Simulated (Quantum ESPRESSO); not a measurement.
# Li (Im-3m): a volume series of phonon spectra, part 2 of 6

Wanted: mode Grüneisen parameters of Li and a free-energy fit over volumes.

Quantum ESPRESSO 7.5; DFT LDA, scalar-relativistic, plane waves, GBRV ultrasoft pseudopotentials.

So far. Step 2 (A first coarse run): The start is under -1.5 GPa at this level and looks like a metal on this mesh.

### Step 3. Relaxation

The vibrations must be taken about the equilibrium of this functional, not about the starting cell, so the structure is relaxed.

The input, relax.in:

```
 &control
    calculation='vc-relax',
    prefix='x',
    outdir='./tmp',
    pseudo_dir='./pseudo',
    tprnfor=.true.,
    tstress=.true.,
    forc_conv_thr=2.0d-05,
    etot_conv_thr=1.0d-07,
    nstep=40,
 /
 &system
    ibrav=0,
    nat=1,
    ntyp=1,
    ecutwfc=45.0,
    ecutrho=270.0,
    occupations='smearing',
    smearing='mv',
    degauss=0.02,
 /
 &electrons
    conv_thr=1.0d-11,
    mixing_beta=0.7,
    electron_maxstep=100,
 /
 &ions
 /
 &cell
    press_conv_thr=0.1,
 /
ATOMIC_SPECIES
 Li      6.9400  Li.upf
CELL_PARAMETERS angstrom
    -1.754650000    1.754650000    1.754650000
     1.754650000   -1.754650000    1.754650000
     1.754650000    1.754650000   -1.754650000
ATOMIC_POSITIONS crystal
 Li     0.000000000   0.000000000   0.000000000
K_POINTS automatic
 14 14 14 0 0 0
```

Started as:

```
$ OMP_NUM_THREADS=1 mpirun -n 8 pw.x -nk 8 -in relax.in > relax.out
```

Output:

```text
[banner, memory and clock lines left out]
Program PWSCF v.7.5

     Message from routine setup:
     using ibrav=0 with symmetry is DISCOURAGED, use correct ibrav instead

     G-vector sticks info

     bravais-lattice index     =            0
     lattice parameter (alat)  =       5.7431  a.u.
     unit-cell volume          =     145.8237 (a.u.)^3
     number of atoms/cell      =            1
     number of atomic types    =            1
     number of electrons       =         3.00
     number of Kohn-Sham states=            6
     kinetic-energy cutoff     =      45.0000  Ry
     charge density cutoff     =     270.0000  Ry
     scf convergence threshold =      1.0E-11
     mixing beta               =       0.7000
     number of iterations used =            8  plain     mixing
     energy convergence thresh.=      1.0E-07
     force convergence thresh. =      2.0E-05
     press convergence thresh. =      1.0E-01
     Exchange-correlation=  SLA  PZ   NOGX NOGC
                           (   1   1   0   0   0   0   0)
     nstep                     =           40

     celldm(1)=   5.743148  celldm(2)=   0.000000  celldm(3)=   0.000000
     celldm(4)=   0.000000  celldm(5)=   0.000000  celldm(6)=   0.000000

     crystal axes: (cart. coord. in units of alat)
               a(1) = (  -0.577350   0.577350   0.577350 )
               a(2) = (   0.577350  -0.577350   0.577350 )
               a(3) = (   0.577350   0.577350  -0.577350 )

     reciprocal axes: (cart. coord. in units 2 pi/alat)
               b(1) = ( -0.000000  0.866025  0.866025 )
               b(2) = (  0.866025 -0.000000  0.866025 )
               b(3) = (  0.866025  0.866025  0.000000 )

     PseudoPot. # 1 for Li read from file:
     ./pseudo/Li.upf
     Pseudo is Ultrasoft, Zval =  3.0
     Using radial grid of  751 points,  5 beta functions with:
                l(1) =   0
                l(2) =   0
                l(3) =   0
                l(4) =   1
                l(5) =   1
     Q(r) pseudized with 10 coefficients,  rinner =    1.150   1.150   1.150

     atomic species   valence    mass     pseudopotential
     Li                3.00     6.94000     Li( 1.00)

     48 Sym. Ops., with inversion, found

   Cartesian axes

     site n.     atom                  positions (alat units)
         1        Li     tau(   1) = (   0.0000000   0.0000000   0.0000000  )

     number of k points=   104  Marzari-Vanderbilt smearing, width (Ry)=  0.0200

     Number of k-points >= 100: set verbosity='high' to print them.

     Dense  grid:    10889 G-vectors     FFT dimensions: (  32,  32,  32)

     Smooth grid:     5979 G-vectors     FFT dimensions: (  25,  25,  25)

     Initial potential from superposition of free atoms

     starting charge       2.5492, renormalised to       3.0000
     Starting wfcs are    5 randomized atomic wfcs +    1 random wfcs

     per-process dynamical memory:    11.6 Mb

     Self-consistent Calculation

     iteration #  1     ecut=    45.00 Ry     beta= 0.70
     Davidson diagonalization with overlap
     ethr =  1.00E-02,  avg # of iterations =  6.4

     total energy              =     -14.29009493 Ry
     estimated scf accuracy    <       0.16257842 Ry

     iteration #  2     ecut=    45.00 Ry     beta= 0.70
     Davidson diagonalization with overlap
     ethr =  5.42E-03,  avg # of iterations =  1.0

     total energy              =     -14.29227033 Ry
     estimated scf accuracy    <       0.00762268 Ry

     iteration #  3     ecut=    45.00 Ry     beta= 0.70
     Davidson diagonalization with overlap
     ethr =  2.54E-04,  avg # of iterations =  2.6

     total energy              =     -14.29375194 Ry
     estimated scf accuracy    <       0.00002196 Ry

     iteration #  4     ecut=    45.00 Ry     beta= 0.70
     Davidson diagonalization with overlap
     c_bands:  1 eigenvalues not converged
     c_bands:  1 eigenvalues not converged
     ethr =  7.32E-07,  avg # of iterations =  8.3

     total energy              =     -14.29383142 Ry
     estimated scf accuracy    <       0.00000408 Ry

     iteration #  5     ecut=    45.00 Ry     beta= 0.70
     Davidson diagonalization with overlap
     ethr =  1.36E-07,  avg # of iterations =  1.4

     total energy              =     -14.29383151 Ry
     estimated scf accuracy    <       0.00000044 Ry

     iteration #  6     ecut=    45.00 Ry     beta= 0.70
     Davidson diagonalization with overlap
     ethr =  1.47E-08,  avg # of iterations =  1.5

     total energy              =     -14.29383156 Ry
     estimated scf accuracy    <          6.0E-09 Ry

     iteration #  7     ecut=    45.00 Ry     beta= 0.70
     Davidson diagonalization with overlap
     ethr =  2.00E-10,  avg # of iterations =  2.7

     total energy              =     -14.29383156 Ry
     estimated scf accuracy    <          3.0E-11 Ry

     iteration #  8     ecut=    45.00 Ry     beta= 0.70
     Davidson diagonalization with overlap
     ethr =  9.97E-13,  avg # of iterations =  3.5

     total energy              =     -14.29383156 Ry
     estimated scf accuracy    <          3.8E-10 Ry

     iteration #  9     ecut=    45.00 Ry     beta= 0.70
     Davidson diagonalization with overlap
     ethr =  9.97E-13,  avg # of iterations =  2.9

     End of self-consistent calculation

     Number of k-points >= 100: set verbosity='high' to print the bands.

     the Fermi energy is     0.6247 ev

!    total energy              =     -14.29383156 Ry
     estimated scf accuracy    <          1.5E-13 Ry
     smearing contrib. (-TS)   =      -0.00014534 Ry
     internal energy E=F+TS    =     -14.29368622 Ry

     The total energy is F=E-TS. E is the sum of the following terms:
     one-electron contribution =      -9.85197365 Ry
     hartree contribution      =       3.66275673 Ry
     xc contribution           =      -3.16553713 Ry
     ewald contribution        =      -4.93893217 Ry

     convergence has been achieved in   9 iterations

     Forces acting on atoms (cartesian axes, Ry/au):

     atom    1 type  1   force =     0.00000000    0.00000000    0.00000000

     Total force =     0.000000     Total SCF correction =     0.000000

     Computing stress (Cartesian axis) and pressure

          total   stress  (Ry/bohr**3)                   (kbar)     P=      -15.65
  -0.00010637   0.00000000   0.00000000          -15.65        0.00        0.00
   0.00000000  -0.00010637   0.00000000            0.00      -15.65        0.00
   0.00000000   0.00000000  -0.00010637            0.00        0.00      -15.65

     BFGS Geometry Optimization
     Energy error            =      1.2E-04 Ry
[...]
Total force =     0.000000     Total SCF correction =     0.000000

     Computing stress (Cartesian axis) and pressure

          total   stress  (Ry/bohr**3)                   (kbar)     P=       -0.01
  -0.00000004   0.00000000   0.00000000           -0.01        0.00        0.00
   0.00000000  -0.00000004   0.00000000            0.00       -0.01        0.00
   0.00000000   0.00000000  -0.00000004            0.00        0.00       -0.01

     Energy error            =      1.8E-11 Ry
     Gradient error          =      0.0E+00 Ry/Bohr
     Cell gradient error     =      5.4E-03 kbar

     bfgs converged in   9 scf cycles and   8 bfgs steps
     (criteria: energy <  1.0E-07 Ry, force <  2.0E-05 Ry/Bohr, cell <  1.0E-01 kbar)

     End of BFGS Geometry Optimization

     Final enthalpy           =     -14.2948477282 Ry

     File ./tmp/x.bfgs deleted, as requested
Begin final coordinates
     new unit-cell volume =    128.28261 a.u.^3 (    19.00952 Ang^3 )
     density =      0.60623 g/cm^3

CELL_PARAMETERS (angstrom)
  -1.681268447   1.681268447   1.681268447
   1.681268447  -1.681268447   1.681268447
   1.681268447   1.681268447  -1.681268447

ATOMIC_POSITIONS (crystal)
Li               0.0000000000        0.0000000000        0.0000000000
End final coordinates

     Writing config-only to output data dir ./tmp/x.save/ :
     XML data file

     Final scf calculation at the relaxed structure.
     The G-vectors are recalculated for the final unit cell
     Results may differ from those at the preceding step.

     G-vector sticks info

     bravais-lattice index     =            0
     lattice parameter (alat)  =       5.7431  a.u.
     unit-cell volume          =     128.2826 (a.u.)^3
     number of atoms/cell      =            1
     number of atomic types    =            1
     number of electrons       =         3.00
     number of Kohn-Sham states=            6
     kinetic-energy cutoff     =      45.0000  Ry
     charge density cutoff     =     270.0000  Ry
     scf convergence threshold =      1.0E-13
     mixing beta               =       0.7000
     number of iterations used =            8  plain     mixing
     press convergence thresh. =      1.0E-01
     Exchange-correlation=  SLA  PZ   NOGX NOGC
                           (   1   1   0   0   0   0   0)

     celldm(1)=   5.743148  celldm(2)=   0.000000  celldm(3)=   0.000000
     celldm(4)=   0.000000  celldm(5)=   0.000000  celldm(6)=   0.000000

     crystal axes: (cart. coord. in units of alat)
               a(1) = (  -0.553205   0.553205   0.553205 )
               a(2) = (   0.553205  -0.553205   0.553205 )
               a(3) = (   0.553205   0.553205  -0.553205 )

     reciprocal axes: (cart. coord. in units 2 pi/alat)
               b(1) = ( -0.000000  0.903824  0.903824 )
               b(2) = (  0.903824 -0.000000  0.903824 )
               b(3) = (  0.903824  0.903824 -0.000000 )

     PseudoPot. # 1 for Li read from file:
     ./pseudo/Li.upf
     Pseudo is Ultrasoft, Zval =  3.0
     Using radial grid of  751 points,  5 beta functions with:
                l(1) =   0
                l(2) =   0
                l(3) =   0
                l(4) =   1
                l(5) =   1
     Q(r) pseudized with 10 coefficients,  rinner =    1.150   1.150   1.150

     atomic species   valence    mass     pseudopotential
     Li                3.00     6.94000     Li( 1.00)

     48 Sym. Ops., with inversion, found

   Cartesian axes

     site n.     atom                  positions (alat units)
         1        Li     tau(   1) = (   0.0000000   0.0000000   0.0000000  )

     number of k points=   104  Marzari-Vanderbilt smearing, width (Ry)=  0.0200

     Number of k-points >= 100: set verbosity='high' to print them.

     Dense  grid:     9693 G-vectors     FFT dimensions: (  30,  30,  30)

     Smooth grid:     5281 G-vectors     FFT dimensions: (  24,  24,  24)

     Initial potential from superposition of free atoms

     starting charge       2.5492, renormalised to       3.0000
     Starting wfcs are    5 randomized atomic wfcs +    1 random wfcs

     per-process dynamical memory:    12.4 Mb

     Self-consistent Calculation

[...]
c_bands:  1 eigenvalues not converged
     c_bands:  1 eigenvalues not converged
     c_bands:  1 eigenvalues not converged
     c_bands:  1 eigenvalues not converged
     c_bands:  1 eigenvalues not converged
     c_bands:  1 eigenvalues not converged
     c_bands:  1 eigenvalues not converged
     c_bands:  1 eigenvalues not converged
     c_bands:  1 eigenvalues not converged
[...]
total energy              =     -14.29343829 Ry
[...]
iteration #  3     ecut=    45.00 Ry     beta= 0.70
     Davidson diagonalization with overlap
     ethr =  2.20E-04,  avg # of iterations =  2.0

     total energy              =     -14.29474146 Ry
     estimated scf accuracy    <       0.00002305 Ry

     iteration #  4     ecut=    45.00 Ry     beta= 0.70
     Davidson diagonalization with overlap
     ethr =  7.68E-07,  avg # of iterations =  5.8

     total energy              =     -14.29484247 Ry
     estimated scf accuracy    <       0.00000753 Ry

     iteration #  5     ecut=    45.00 Ry     beta= 0.70
     Davidson diagonalization with overlap
     ethr =  2.51E-07,  avg # of iterations =  1.1

     total energy              =     -14.29484294 Ry
     estimated scf accuracy    <       0.00000014 Ry

     iteration #  6     ecut=    45.00 Ry     beta= 0.70
     Davidson diagonalization with overlap
     ethr =  4.60E-09,  avg # of iterations =  2.1

     total energy              =     -14.29484298 Ry
     estimated scf accuracy    <       0.00000002 Ry

     iteration #  7     ecut=    45.00 Ry     beta= 0.70
     Davidson diagonalization with overlap
     ethr =  5.95E-10,  avg # of iterations =  1.7

     total energy              =     -14.29484298 Ry
     estimated scf accuracy    <          7.9E-11 Ry

     iteration #  8     ecut=    45.00 Ry     beta= 0.70
     Davidson diagonalization with overlap
     ethr =  2.62E-12,  avg # of iterations =  3.0

     total energy              =     -14.29484298 Ry
     estimated scf accuracy    <          4.0E-12 Ry

     iteration #  9     ecut=    45.00 Ry     beta= 0.70
     Davidson diagonalization with overlap
     ethr =  1.35E-13,  avg # of iterations =  1.5

     total energy              =     -14.29484298 Ry
     estimated scf accuracy    <          5.8E-13 Ry

     iteration # 10     ecut=    45.00 Ry     beta= 0.70
     Davidson diagonalization with overlap
     ethr =  1.00E-13,  avg # of iterations =  1.0

     End of self-consistent calculation

     Number of k-points >= 100: set verbosity='high' to print the bands.

     the Fermi energy is     1.0129 ev

!    total energy              =     -14.29484298 Ry
     estimated scf accuracy    <          2.2E-14 Ry
     smearing contrib. (-TS)   =      -0.00015893 Ry
     internal energy E=F+TS    =     -14.29468406 Ry

     The total energy is F=E-TS. E is the sum of the following terms:
     one-electron contribution =      -9.52418095 Ry
     hartree contribution      =       3.56858043 Ry
     xc contribution           =      -3.18458406 Ry
     ewald contribution        =      -5.15449948 Ry

     convergence has been achieved in  10 iterations

     Forces acting on atoms (cartesian axes, Ry/au):

     atom    1 type  1   force =     0.00000000    0.00000000    0.00000000

     Total force =     0.000000     Total SCF correction =     0.000000

     Computing stress (Cartesian axis) and pressure

          total   stress  (Ry/bohr**3)                   (kbar)     P=       -0.01
  -0.00000008   0.00000000   0.00000000           -0.01        0.00        0.00
   0.00000000  -0.00000008   0.00000000            0.00       -0.01        0.00
   0.00000000   0.00000000  -0.00000008            0.00        0.00       -0.01

     XML data file, charge density, pseudopotentials, collected wavefunctions
```

Run time: 4.7 s. Hardware: 8 MPI ranks of Arm Neoverse V2, shared host; 37 s of CPU time.

Step by step:

```
step  energy less that of the first step (eV)  largest force (eV/Å)  volume (Å³)
   1                                   0.0000                0.0000        21.61
   2                                  -0.0016                0.0000        21.44
   3                                  -0.0039                0.0000        21.18
   4                                  -0.0069                0.0000        20.80
   5                                  -0.0105                0.0000        20.24
   6                                  -0.0134                0.0000        19.41
   7                                  -0.0138                0.0000        18.98
   8                                  -0.0138                0.0000        19.01
   9                                  -0.0138                0.0000        19.01
  10                                  -0.0138                0.0000        19.01
```

```
conventional cell, symmetrised  before  after   change
                         a (Å)   3.509  3.363   -4.2 %
                         b (Å)   3.509  3.363   -4.2 %
                         c (Å)   3.509  3.363   -4.2 %
              volume (Å³/atom)   21.61  19.01  -12.0 %
```

The relaxed structure:

```xyz
1
Lattice="-1.6813 1.6813 1.6813 1.6813 -1.6813 1.6813 1.6813 1.6813 -1.6813" Properties=species:S:1:pos:R:3 pbc="T T T"
Li    0.0000    0.0000    0.0000
```

Numbers from this step:

```yaml
volume_per_atom: 19.01 Å³
pressure: -0.001 GPa
```

After the last step pw.x solved the final cell once more on a basis chosen for it, which moves the energy without moving the atoms.

(Part 2 of 6 ends here.)

[Logs are printed without paths, hosts, clocks, repeated set-up lines and the standing remarks that a program may print on its own settings, such as how far it seeks lower states.]

[Hosts, paths, dates, database ids (printed as entryN), source tags and the programs' standing remarks are cut or masked in the printed files.]

[A step with changed settings may run another functional than the one named; its input shows which.]

[Of the runs on displaced cells, only some may be shown.]
